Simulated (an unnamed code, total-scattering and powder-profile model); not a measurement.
## The PDF of SbP

Space group R-3m (no. 166), a = 3.9140 Å, c = 9.7398 Å.

| site | atom | x | y | z |
| --- | --- | --- | --- | --- |
| 3b | Sb | 2/3 | 1/3 | 5/6 |
| 3a | P | 0 | 0 | 0 |

The structure is made up (other elements in a known structure type) and was relaxed with DFT (PBEsol) in that symmetry; it need not be stable.

Simulated PDF in the usual small-box form: Gaussian pair peaks weighted by bi bj/⟨b⟩² (atomic numbers for X-rays), the baseline −4πρ₀r, resolution damping and a Fourier cut at Qmax. Settings: X-ray weights (bi = Z), Uiso Sb 0.0035, P 0.0051 Å², Qmax 30 Å⁻¹, Qdamp 0.02 Å⁻¹, Qbroad 0 Å⁻¹, δ₂ 0 Å², r up to 15.0 Å.

Q: Where are the maxima of G(r), and which pairs make the first ones?

| maximum (Å) | G (Å⁻²) | heaviest pairs near it |
| --- | --- | --- |
| 2.78 | 4.9 | Sb–P 2.782 Å, 6 per Sb on average |
| 3.93 | 15.5 | Sb–Sb 3.914 to 3.956 Å, 12 per Sb on average |

Weights bi bj/⟨b⟩² an atom pair: Sb–Sb 2.39, Sb–P 0.70, P–P 0.21.

Maxima of clear prominence from the shortest distance on, r in Å (G in Å⁻²): 2.78 (4.9), 3.93 (15.5), 4.82 (2.0), 5.56 (3.2), 6.22 (7.4), 6.81 (15.5), 7.87 (3.6), 8.34 (5.0), 8.80 (10.4), 9.23 (1.8), 9.62 (-1.4), 10.04 (0.4), 10.40 (16.8), 11.46 (4.4), 11.80 (8.9), 12.44 (2.6), 12.74 (2.2), 12.99 (1.6), 13.61 (0.4), 14.18 (15.8).

r in Å, G in Å⁻²: 0.90 -0.5, 1.00 -0.6, 1.10 -0.6, 1.20 -0.7, 1.30 -0.7, 1.40 -0.8, 1.50 -0.9, 1.60 -0.9, 1.70 -1.0, 1.80 -1.1, 1.90 -1.1, 2.00 -1.2, 2.10 -1.2, 2.20 -1.3, 2.30 -1.3, 2.40 -1.4, 2.50 -1.4, 2.60 -0.6, 2.70 2.8, 2.80 4.8, 2.90 1.2, 3.00 -1.3, 3.10 -1.8, 3.20 -1.8, 3.30 -1.9, 3.40 -2.0, 3.50 -2.0, 3.60 -2.1, 3.70 -1.7, 3.80 3.3, 3.90 14.3, 4.00 11.4, 4.10 0.5, 4.20 -2.2, 4.30 -2.6, 4.40 -2.5, 4.50 -2.6, 4.60 -2.3, 4.70 -0.4, 4.80 1.9, 4.90 0.5, 5.00 -2.1, 5.10 -2.8, 5.20 -3.1, 5.30 -2.9, 5.40 -2.2, 5.50 1.8, 5.60 2.7, 5.70 -1.4, 5.80 -3.3, 5.90 -3.3, 6.00 -2.8, 6.10 1.6, 6.20 7.2, 6.30 4.4, 6.40 -1.8, 6.50 -3.4, 6.60 -2.7, 6.70 5.4, 6.80 15.3, 6.90 8.7, 7.00 -1.5, 7.10 -3.8, 7.20 -4.2, 7.30 -4.2, 7.40 -4.3, 7.50 -4.3, 7.60 -4.3, 7.70 -2.7, 7.80 1.8, 7.90 3.2, 8.00 -1.4, 8.10 -3.7, 8.20 -1.2, 8.30 4.2, 8.40 3.4, 8.50 -1.6, 8.60 -3.2, 8.70 3.6, 8.80 10.4, 8.90 3.2, 9.00 -3.5, 9.10 -1.9, 9.20 1.5, 9.30 0.2, 9.40 -3.6, 9.50 -3.4, 9.60 -1.5, 9.70 -2.4, 9.80 -3.9, 9.90 -2.4, 10.00 0.1, 10.10 -0.5, 10.20 -1.7, 10.30 7.9, 10.40 16.8, 10.50 9.0, 10.60 -1.8, 10.70 -5.7, 10.80 -6.2, 10.90 -6.1, 11.00 -5.3, 11.10 -3.3, 11.20 -3.8, 11.30 -3.1, 11.40 2.5, 11.50 3.8, 11.60 0.1, 11.70 3.7, 11.80 8.9

Partial contributions at the maxima (each with its share of the baseline):

```
r (Å)  Sb-Sb  Sb-P   P-P
 2.80   -0.9   5.8  -0.1
 3.95   15.0  -0.8   1.1
 4.80   -1.7   3.7  -0.1
 5.55    4.0  -1.1   0.3
 6.20   -2.2   9.6  -0.2
 6.80   15.6  -1.4   1.1
 7.85    4.7  -1.6   0.3
 8.35   -2.8   8.0  -0.2
 8.80   11.3  -1.8   0.8
 9.25   -3.1   5.0  -0.3
 9.60    0.4  -1.9   0.0
10.05   -3.4   4.1  -0.3
```

Run time: 4.4 s on 4 threads of Arm Neoverse V1, shared host (unnamed code, cell relaxation, PBEsol, SbP, 2 atoms, k-mesh 8×8×8, cutoff 420 eV).

[Logs are printed without paths, hosts, clocks, repeated set-up lines and the standing remarks that a program may print on its own settings, such as how far it seeks lower states.]

[A formula made up here can match a known compound.]
